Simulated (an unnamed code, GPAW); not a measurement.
# Geometry or basis: what sets the conductance of propane-1,3-diamine between two Ir chains

Aim: the conductance of propane-1,3-diamine between two Ir chains after relaxation, and whether geometry, basis or functional moves it most.

Method: unnamed-code plane waves; relaxation of the junction with the lead ends held; PAW set soft_1, in the first sound run; inputs show where later runs differ, in GPAW 26.7.0 and the unnamed code.

Report form: the programs' logs are mostly left out.

## (1) Set-up

The cell holds 31 atoms: 16 Ir, 10 H, 2 N and 3 C. Cell: a = 10.000 Å, b = 9.000 Å, c = 42.980 Å, α = 90.0°, β = 90.0°, γ = 90.0°. Regions: left lead, 8 atoms (8 Ir); channel, 15 atoms (10 H, 2 N and 3 C); right lead, 8 atoms (8 Ir). Vacuum lies along a and b. The structure is stacked along c, and the current runs across the ab planes.

## (2) Relaxing the atoms

Transmission follows bond lengths closely, so the atoms between the held lead ends are relaxed first, from a slightly shaken start that lets symmetry break.

input.yaml reads:

```yaml
crystal:
  lattice:
    - [10.0002806913, 0.0, 0.0]
    - [0.0, 9.0, 0.0]
    - [0.0, 0.0, 42.9796341197]
  atoms:
    - { symbol: Ir, position: [0.5, 0.5, 0.0267568588] }
    - { symbol: Ir, position: [0.5, 0.5, 0.0802705763] }
    - { symbol: Ir, position: [0.5, 0.5, 0.1337842938] }
    - { symbol: Ir, position: [0.5, 0.5, 0.1872980114] }
    - { symbol: Ir, position: [0.5, 0.5, 0.2408117289] }
    - { symbol: Ir, position: [0.5, 0.5, 0.2943254464] }
    - { symbol: Ir, position: [0.4988141294, 0.5008797163, 0.3482629425] }
    - { symbol: Ir, position: [0.4970836025, 0.5025588808, 0.4015309134] }
    - { symbol: H, position: [0.3361466317, 0.4104431268, 0.4433931659] }
    - { symbol: H, position: [0.3309841868, 0.5963838524, 0.4434214136] }
    - { symbol: "N", position: [0.393353459, 0.5022000324, 0.4429201899] }
    - { symbol: H, position: [0.5366695283, 0.4039547922, 0.4700147005] }
    - { symbol: H, position: [0.5411563115, 0.5960205422, 0.4701245576] }
    - { symbol: C, position: [0.4772082541, 0.5003218801, 0.4696323666] }
    - { symbol: H, position: [0.3241851025, 0.3974006572, 0.4991129776] }
    - { symbol: H, position: [0.3239500464, 0.6009657679, 0.5004403351] }
    - { symbol: C, position: [0.3883856448, 0.4976311086, 0.4994224596] }
    - { symbol: C, position: [0.4774212916, 0.5031215468, 0.5292919317] }
    - { symbol: H, position: [0.5439847327, 0.5990796725, 0.53062656] }
    - { symbol: H, position: [0.5358866928, 0.3948670991, 0.5294381834] }
    - { symbol: "N", position: [0.397062833, 0.4986311224, 0.557687459] }
    - { symbol: H, position: [0.3302769604, 0.5862658399, 0.5569176788] }
    - { symbol: H, position: [0.3363214483, 0.4118565606, 0.5569200697] }
    - { symbol: Ir, position: [0.5005433429, 0.4978414305, 0.5986611203] }
    - { symbol: Ir, position: [0.4966572047, 0.4998448188, 0.6516472761] }
    - { symbol: Ir, position: [0.5, 0.5, 0.7056745536] }
    - { symbol: Ir, position: [0.5, 0.5, 0.7591882711] }
    - { symbol: Ir, position: [0.5, 0.5, 0.8127019886] }
    - { symbol: Ir, position: [0.5, 0.5, 0.8662157062] }
    - { symbol: Ir, position: [0.5, 0.5, 0.9197294237] }
    - { symbol: Ir, position: [0.5, 0.5, 0.9732431412] }
kpoints:
  mp_grid: { grid: [1, 1, 2] }
hamiltonian:
  xc: pbe
  pseudopotentials: { kind: paw, paw: { folder: soft_1 } }
scf:
  occupations: { method: fermi_dirac, width: 0.1 }
relax:
  f_tol: 0.03
  max_steps: 80
  constraints: [{ sites: [0, 1, 2, 3, 4, 5, 25, 26, 27, 28, 29, 30] }]
```

The run is started by

```console
> dft run input.yaml --threads 4 --pin off --max-ram 8192MiB --backend cpu --events-out ev --progress --plain --runs-dir out
```

It took 7.3 min on 4 threads of Arm Neoverse V1, shared host; peak memory 6.2 GiB.

Relaxation path:

| step | energy less that of the first step (eV) | largest force component (eV/Å) |
| --- | --- | --- |
| 1 | 0.0000 | 2.3948 |
| 2 | -0.7517 | 1.2409 |
| 3 | -1.1029 | 0.6043 |
| 4 | -1.3369 | 0.4229 |
| 5 | -1.5617 | 0.3573 |
| 6 | -1.7696 | 0.2909 |
| 7 | -1.9404 | 0.2022 |
| 8 | -2.0371 | 0.1178 |
| 9 | -2.0729 | 0.0827 |
| 10 | -2.0821 | 0.1090 |
| 11 | -2.0783 | 0.3019 |
| 12 | -2.0914 | 0.0232 |
| 13 | -2.0963 | 0.0524 |
| 14 | -2.0975 | 0.0840 |
| 15 | -2.0991 | 0.0152 |
| 16 | -2.0991 | 0.0151 |

Relaxation step 11 was tried and not accepted.

The atoms that moved most (Å):

| atom | dx | dy | dz | length |
| --- | --- | --- | --- | --- |
| Ir7 | -1.366 | -0.012 | -0.460 | 1.441 |
| Ir25 | -1.343 | 0.005 | 0.463 | 1.421 |
| Ir24 | -0.819 | 0.020 | 0.550 | 0.986 |
| Ir8 | -0.784 | -0.021 | -0.559 | 0.963 |
| H9 | -0.480 | -0.007 | -0.177 | 0.512 |
| H23 | -0.480 | -0.020 | 0.162 | 0.507 |
| N21 | -0.467 | 0.015 | 0.105 | 0.479 |
| H19 | -0.476 | -0.014 | 0.027 | 0.477 |

This step gave:

* free energy: -192611.8216 eV
* smearing term TS: 1.580 eV
* symmetry operations: 1

The relaxation lowered the energy of the cell by 2.10 eV.

## (3) Plane-wave reference (PBE)

Plane waves give the reference curve, free of the bias of atom-centred orbitals.

This step: unnamed-code plane waves; Landauer transmission by layers, zero bias; PAW set soft_1 (unnamed code).

input.yaml reads:

```yaml
crystal:
  lattice:
    - [10.0002806913, 0.0, 0.0]
    - [0.0, 9.0, 0.0]
    - [0.0, 0.0, 42.9796341197]
  atoms:
    - { symbol: Ir, position: [0.5, 0.5, 0.0267568588] }
    - { symbol: Ir, position: [0.5, 0.5, 0.0802705763] }
    - { symbol: Ir, position: [0.5, 0.5, 0.1337842938] }
    - { symbol: Ir, position: [0.5, 0.5, 0.1872980114] }
    - { symbol: Ir, position: [0.5, 0.5, 0.2408117289] }
    - { symbol: Ir, position: [0.5, 0.5, 0.2943254464] }
    - { symbol: Ir, position: [0.3622353893, 0.4995659565, 0.3375614442] }
    - { symbol: Ir, position: [0.4187106976, 0.5002069486, 0.3885148632] }
    - { symbol: H, position: [0.2881204928, 0.4096274659, 0.4392792997] }
    - { symbol: H, position: [0.2890784945, 0.5915656309, 0.4392973427] }
    - { symbol: "N", position: [0.3502909215, 0.5001922842, 0.4398103221] }
    - { symbol: H, position: [0.4953307838, 0.4010924327, 0.4686782458] }
    - { symbol: H, position: [0.4964845787, 0.5972279902, 0.468669891] }
    - { symbol: C, position: [0.4306758441, 0.4996348687, 0.4694690865] }
    - { symbol: H, position: [0.2802807412, 0.4025163762, 0.4999873936] }
    - { symbol: H, position: [0.2813579832, 0.5989357348, 0.4999647022] }
    - { symbol: C, position: [0.3467505634, 0.5002791047, 0.4999744746] }
    - { symbol: C, position: [0.4307012593, 0.4997999961, 0.5304785829] }
    - { symbol: H, position: [0.4963893185, 0.5974982236, 0.5312634112] }
    - { symbol: H, position: [0.4954924827, 0.4013644362, 0.5312640433] }
    - { symbol: "N", position: [0.3503921148, 0.500258245, 0.5601395337] }
    - { symbol: H, position: [0.289080877, 0.5915392619, 0.5606711778] }
    - { symbol: H, position: [0.2883408277, 0.4096001632, 0.5606840996] }
    - { symbol: Ir, position: [0.4186595303, 0.5000376413, 0.6114520763] }
    - { symbol: Ir, position: [0.362331166, 0.5004079102, 0.6624272768] }
    - { symbol: Ir, position: [0.5, 0.5, 0.7056745536] }
    - { symbol: Ir, position: [0.5, 0.5, 0.7591882711] }
    - { symbol: Ir, position: [0.5, 0.5, 0.8127019886] }
    - { symbol: Ir, position: [0.5, 0.5, 0.8662157062] }
    - { symbol: Ir, position: [0.5, 0.5, 0.9197294237] }
    - { symbol: Ir, position: [0.5, 0.5, 0.9732431412] }
kpoints:
  mp_grid: { grid: [1, 1, 2] }
hamiltonian:
  xc: pbe
  pseudopotentials: { kind: paw, paw: { folder: soft_1 } }
scf:
  occupations: { method: fermi_dirac, width: 0.1 }
output:
  transmission:
    leads: [[0, 1]]
    e_range: [-2, 2]
    de: 0.025
    kmesh: [1, 1]
    reduced_basis: true
  write_potential: true
  write_density: true
  volumetric_format: npy
  elf: true
```

The job ended after 5.1 min (4 threads; peak memory 6.4 GiB).

Numbers from this step:

```
lead level                                              : 0 eV from the Fermi level
transmission at the Fermi level (one spin)              : 0.009580
open channels of the lead at the Fermi level (one spin) : 6
step of the potential along the lead                    : 14.3 meV
offset of the lead                                      : 0 Å
filling of the lead less its bulk value, in size        : 2.6 meV
conductance                                             : 0.01039 G₀
```

One spin. Transmission, zone mean against energy, zero at the Fermi level:

| energy (eV) | transmission, zone mean |
| --- | --- |
| -2.000 | 2.0e-4 |
| -1.800 | 0.00159 |
| -1.600 | 9.7e-4 |
| -1.400 | 6.9e-4 |
| -1.200 | 4.8e-4 |
| -1.125 | 0.0481 |
| -1.000 | 2.0e-4 |
| -0.800 | 5.1e-4 |
| -0.600 | 0.00142 |
| -0.400 | 0.00794 |
| -0.200 | 0.0133 |
| 0.000 | 0.00958 |
| 0.200 | 0.0240 |
| 0.400 | 0.0214 |
| 0.600 | 0.0190 |
| 0.800 | 0.0169 |
| 1.000 | 0.0114 |
| 1.200 | 0.0151 |
| 1.400 | 0.0228 |
| 1.600 | 0.0347 |
| 1.800 | 0.0526 |
| 2.000 | 0.244 |

One spin. Open channels, zone mean against energy, zero at the Fermi level:

energy (eV), open channels, zone mean and a bar from the least value:
```
   -2.000       3.00 ########
   -1.800       4.00 ###############
   -1.600       4.00 ###############
   -1.400       6.00 ##############################
   -1.200       6.00 ##############################
   -1.000       2.00 
   -0.800       6.00 ##############################
   -0.600       6.00 ##############################
   -0.400       6.00 ##############################
   -0.200       6.00 ##############################
    0.000       6.00 ##############################
    0.200       4.00 ###############
    0.400       4.00 ###############
    0.600       4.00 ###############
    0.800       4.00 ###############
    1.000       3.00 ########
    1.200       3.00 ########
    1.400       3.00 ########
    1.600       3.00 ########
    1.800       3.00 ########
    2.000       3.00 ########
```

Crystal 0, spin -, k parallel (0, 0); distinct values, listed up to 1.5 1/Å. Table of Im kz of the slowest decaying states by energy, zero at the Fermi level:

| energy (eV) | decay 1 (Å⁻¹) | decay 2 (Å⁻¹) | decay 3 (Å⁻¹) | decay 4 (Å⁻¹) |
| --- | --- | --- | --- | --- |
| -2.0000 | 0.0713 | 0.552 | 0.553 | 1.32 |
| -1.7500 | 0.419 | 0.420 | 1.30 | 1.31 |
| -1.5000 | 0.195 | 0.195 | 1.27 | 1.28 |
| -1.2500 | 1.25 | 1.26 | 1.32 | 1.42 |
| -1.0000 | 7.4e-4 | 7.7e-4 | 1.22 | 1.23 |
| -0.7500 | 1.19 | 1.21 | 1.27 | 1.37 |
| -0.5000 | 1.16 | 1.18 | 1.24 | 1.35 |
| -0.2500 | 1.14 | 1.15 | 1.21 | 1.32 |
| 0.0000 | 1.11 | 1.12 | 1.19 | 1.30 |
| 0.2500 | 0.281 | 0.281 | 1.08 | 1.09 |
| 0.5000 | 0.412 | 0.412 | 1.05 | 1.06 |
| 0.7500 | 0.500 | 0.5 | 1.02 | 1.03 |
| 1.0000 | 0.0931 | 0.567 | 0.567 | 0.985 |
| 1.2500 | 0.214 | 0.620 | 0.953 | 0.972 |
| 1.5000 | 0.282 | 0.665 | 0.665 | 0.920 |
| 1.7500 | 0.331 | 0.703 | 0.886 | 0.906 |
| 2.0000 | 0.371 | 0.735 | 0.735 | 0.852 |

Crystal 0, spin -, k parallel (0, 0). Table of Re kz of states that move upwards by energy, zero at the Fermi level:

| energy (eV) | channel 1 (Å⁻¹) | channel 2 (Å⁻¹) | channel 3 (Å⁻¹) | channel 4 (Å⁻¹) | channel 5 (Å⁻¹) | channel 6 (Å⁻¹) |
| --- | --- | --- | --- | --- | --- | --- |
| -2.000 | -0.683 | -0.683 | 0.705 | - | - | - |
| -1.800 | -0.651 | -0.650 | 0.252 | 0.722 | - | - |
| -1.600 | -0.619 | -0.619 | 0.365 | 0.739 | - | - |
| -1.400 | -0.588 | -0.588 | 0.141 | 0.142 | 0.451 | 0.757 |
| -1.200 | -0.557 | -0.557 | 0.377 | 0.378 | 0.524 | 0.775 |
| -1.000 | 0.588 | 0.794 | - | - | - | - |
| -0.800 | -0.498 | -0.498 | 0.645 | 0.649 | 0.650 | 0.815 |
| -0.600 | -0.468 | -0.468 | 0.696 | 0.767 | 0.767 | 0.839 |
| -0.400 | -0.439 | -0.439 | 0.739 | 0.869 | 0.885 | 0.885 |
| -0.200 | -0.411 | -0.411 | 0.775 | 0.906 | 1.02 | 1.02 |
| 0.000 | -0.382 | -0.382 | 0.804 | 0.949 | 1.21 | 1.21 |
| 0.200 | -0.353 | -0.353 | 0.828 | 1.000 | - | - |
| 0.400 | -0.324 | -0.324 | 0.848 | 1.06 | - | - |
| 0.600 | -0.295 | -0.295 | 0.866 | 1.12 | - | - |
| 0.800 | -0.265 | -0.265 | 0.884 | 1.21 | - | - |
| 1.000 | -0.235 | -0.235 | 0.900 | - | - | - |
| 1.200 | -0.204 | -0.204 | 0.916 | - | - | - |
| 1.400 | -0.172 | -0.171 | 0.932 | - | - | - |
| 1.600 | -0.137 | -0.137 | 0.947 | - | - | - |
| 1.800 | -0.0998 | -0.0997 | 0.962 | - | - | - |
| 2.000 | -0.0525 | -0.0525 | 0.978 | - | - | - |

The electrostatic potential energy of an electron (with the applied field's), less the Fermi level, planar mean oscillates, so the rows of the table below give means over windows of 2.24 Å about each position, cut where the curve ends. Its first 14 maxima inside the range that stand out by 2 % of the span (Å: eV): 2.2: 5.31, 4.6: 5.30, 6.9: 5.26, 9.3: 5.17, 11.5: 5.00, 13.6: 4.15, 15.5: 4.39, 17.8: 3.59, 19.5: 2.45, 20.9: 2.35, 22.1: 2.35, 23.4: 2.45, 25.2: 3.59, 27.5: 4.39. Its first 14 minima: 1.2: 3.62, 3.4: 3.59, 5.8: 3.59, 8.1: 3.52, 10.3: 3.42, 12.7: 3.08, 14.5: 2.88, 16.9: 2.52, 19.0: 1.88, 20.1: 1.52, 21.5: 1.47, 22.8: 1.52, 24.0: 1.89, 26.1: 2.52.

The electrostatic potential energy of an electron (with the applied field's), less the Fermi level, planar mean by z; means over each step:

| z (Å) | electrostatic potential energy of an electron (with the applied field's), less the Fermi level, planar mean (eV) |
| --- | --- |
| 1.12 | 4.44 |
| 3.36 | 4.42 |
| 5.60 | 4.41 |
| 7.84 | 4.35 |
| 10.08 | 4.24 |
| 12.32 | 3.96 |
| 14.56 | 3.61 |
| 16.80 | 3.21 |
| 19.04 | 2.42 |
| 21.28 | 1.98 |
| 23.52 | 2.12 |
| 25.76 | 3.09 |
| 28.00 | 3.61 |
| 30.24 | 3.79 |
| 32.48 | 4.21 |
| 34.72 | 4.34 |
| 36.96 | 4.40 |
| 39.20 | 4.43 |
| 41.44 | 4.45 |

The valence density, planar mean oscillates, so the rows of the table below give means over windows of 2.24 Å about each position, cut where the curve ends. Its first 14 maxima inside the range that stand out by 2 % of the span (Å: e/Å³): 1.2: 0.162, 3.4: 0.162, 5.8: 0.160, 8.1: 0.163, 10.3: 0.162, 12.7: 0.162, 14.5: 0.164, 16.7: 0.166, 19.0: 0.0753, 20.1: 0.0628, 21.5: 0.0627, 22.8: 0.0628, 24.0: 0.0753, 26.3: 0.166. Its first 14 minima: 2.2: 0.0253, 4.6: 0.0250, 6.9: 0.0252, 9.3: 0.0252, 11.5: 0.0255, 13.6: 0.0421, 15.7: 0.0297, 17.9: 0.0149, 19.5: 0.0410, 20.9: 0.0396, 22.1: 0.0395, 23.4: 0.0410, 25.1: 0.0149, 27.3: 0.0296.

Table of valence density, planar mean by z; means over each step:

| z (Å) | valence density, planar mean (e/Å³) |
| --- | --- |
| 1.12 | 0.0837 |
| 3.36 | 0.0836 |
| 5.60 | 0.0836 |
| 7.84 | 0.0836 |
| 10.08 | 0.0836 |
| 12.32 | 0.0854 |
| 14.56 | 0.0881 |
| 16.80 | 0.0837 |
| 19.04 | 0.0489 |
| 21.28 | 0.0492 |
| 23.52 | 0.0553 |
| 25.76 | 0.0794 |
| 28.00 | 0.0872 |
| 30.24 | 0.0893 |
| 32.48 | 0.0838 |
| 34.72 | 0.0836 |
| 36.96 | 0.0835 |
| 39.20 | 0.0833 |
| 41.44 | 0.0832 |

ELF in the ca plane at fractional y = 0.500, with atoms of Ir and N and C within 0.2 Å of it. It is the smooth field of the valence electrons, not physical close to the nuclei.

Ten even steps from '0' (0.00) to '9' (0.91), each cell a mean:
```
00000000000000000000000000000000000000000000
00000000000000000000000000000000000000000000
00000000000000000000000000000000000000000000
00000000000000000000000000000000000000000000
00000000000000000000000000000000000000000000
00000000000000000000000000000000000000000000
01111000000000000000000000000000000000000000
12222100000011110000000000000000000001111000
22332100000122221000000000000000000012222100
24443110001233321000011100000111000012333210
56653222122344321000134420002443100023343222
65564333332355421000257631014775100123454223
55554443442466541232355543235455323224666335
45544455543555642687750377687216778525655434
34443555544555533986895797489659869833656545
33333655644456424851675673058657516832565444
12112466533444312567741245554115766522444433
00001234322344310256520036752003664201344322
00001122211233200023210013431001331000233212
00000112111112100001100001110000100000121111
00000011100000000000000000000000000000000000
00000000000000000000000000000000000000000000
00000000000000000000000000000000000000000000
00000000000000000000000000000000000000000000
```
Columns run along c (16.0 Å, from fractional 0.28 to 0.66 of the cell), rows up along a (10.0 Å). Atoms in or near the plane, at fractional coordinates: Ir at (0.29, 0.50), Ir at (0.34, 0.36), Ir at (0.39, 0.42), N at (0.44, 0.35), C at (0.47, 0.43), C at (0.50, 0.35), C at (0.53, 0.43), N at (0.56, 0.35), Ir at (0.61, 0.42).

Electrostatic potential energy in the ca plane at fractional y = 0.500, with atoms of Ir and N and C within 0.2 Å of it. With pseudopotentials it is smooth inside the atoms' cores, unlike the true potential.

Ten even steps from '0' (-63 eV) to '9' (2 eV), each cell a mean:
```
99999999999999999999999999999999999999999999
99999999999999999999999999999999999999999999
99999999999999999999999999999999999999999999
99999999999999999999999999999999999999999999
99999999999999999999999999999999999999999999
99999999999999999999999999999999999999999999
99999999999999999999999999999999999999999999
99999999999999999999999999999999999999999999
99999999999999999999999999999999999999999999
76679999999999999999999999999999999999999999
30037999999999999999999999999999999999999999
00005899999866789999987889998888999998767899
10015887898410268999852378986226899985101589
63357522476100048987730058784004778973000277
98886100047200058732453464246335424884000374
99996100048643588610378861027886202787434773
99998411379988999843689984358998535899989986
99999877899999999988899998889999888999999998
99999999999999999999999999999999999999999999
99999999999999999999999999999999999999999999
99999999999999999999999999999999999999999999
99999999999999999999999999999999999999999999
99999999999999999999999999999999999999999999
99999999999999999999999999999999999999999999
```
Columns run along c (16.0 Å, from fractional 0.28 to 0.66 of the cell; values clipped at the 3rd and 97th percentile), rows up along a (10.0 Å). Atoms in or near the plane, at fractional coordinates: Ir at (0.29, 0.50), Ir at (0.34, 0.36), Ir at (0.39, 0.42), N at (0.44, 0.35), C at (0.47, 0.43), C at (0.50, 0.35), C at (0.53, 0.43), N at (0.56, 0.35), Ir at (0.61, 0.42).

Valence density in the ca plane at fractional y = 0.500, with atoms of Ir and N and C within 0.2 Å of it. It is the smooth field of the valence electrons, not physical close to the nuclei.

Ten steps, logarithmic in the rise over the least value, from '0' (0.0 e/Å³) to '9' (9.4 e/Å³), each cell a mean:
```
00000000000000000000000000000000000000000000
00000000000000000000000000000000000000000000
00000000000000000000000000000000000000000000
00000000000000000000000000000000000000000000
00000000000000000000000000000000000000000000
00000000000000000000000000000000000000000000
00000000000000000000000000000000000000000000
00000000000000000000000000000000000000000000
12221112221000000000000000000000000000000000
35543234553100000001000000000000000000000000
68875458886311001122210000012210001221000001
79996579997422222356532100134431112443100013
79986469997444433589863212346643234565322125
57764346775578755799974345556654445665554336
23332223444699975689964467765666666656677546
11111111223699975567643577754456665445777534
00000000012478753333322357642235653223676422
00000000001244432111111234321123432112343211
00000000000111110000000011100001211000111000
00000000000000000000000000000000000000000000
00000000000000000000000000000000000000000000
00000000000000000000000000000000000000000000
00000000000000000000000000000000000000000000
00000000000000000000000000000000000000000000
```
Columns run along c (16.0 Å, from fractional 0.23 to 0.60 of the cell), rows up along a (10.0 Å). Atoms in or near the plane, at fractional coordinates: Ir at (0.24, 0.50), Ir at (0.29, 0.50), Ir at (0.34, 0.36), Ir at (0.39, 0.42), N at (0.44, 0.35), C at (0.47, 0.43), C at (0.50, 0.35), C at (0.53, 0.43), N at (0.56, 0.35).

The largest of the program's own error estimates on the conductance is 7.9 %. T at the Fermi level is 0.00958 of 6 open channels a spin, without spin-orbit coupling, which is large for these atoms.

(Part 1 of 3 ends here.)

[Logs are printed without paths, hosts, clocks, repeated set-up lines and the standing remarks that a program may print on its own settings, such as how far it seeks lower states.]

[Hosts, paths, dates, database ids (printed as entryN), source tags and the programs' standing remarks are cut or masked in the printed files.]
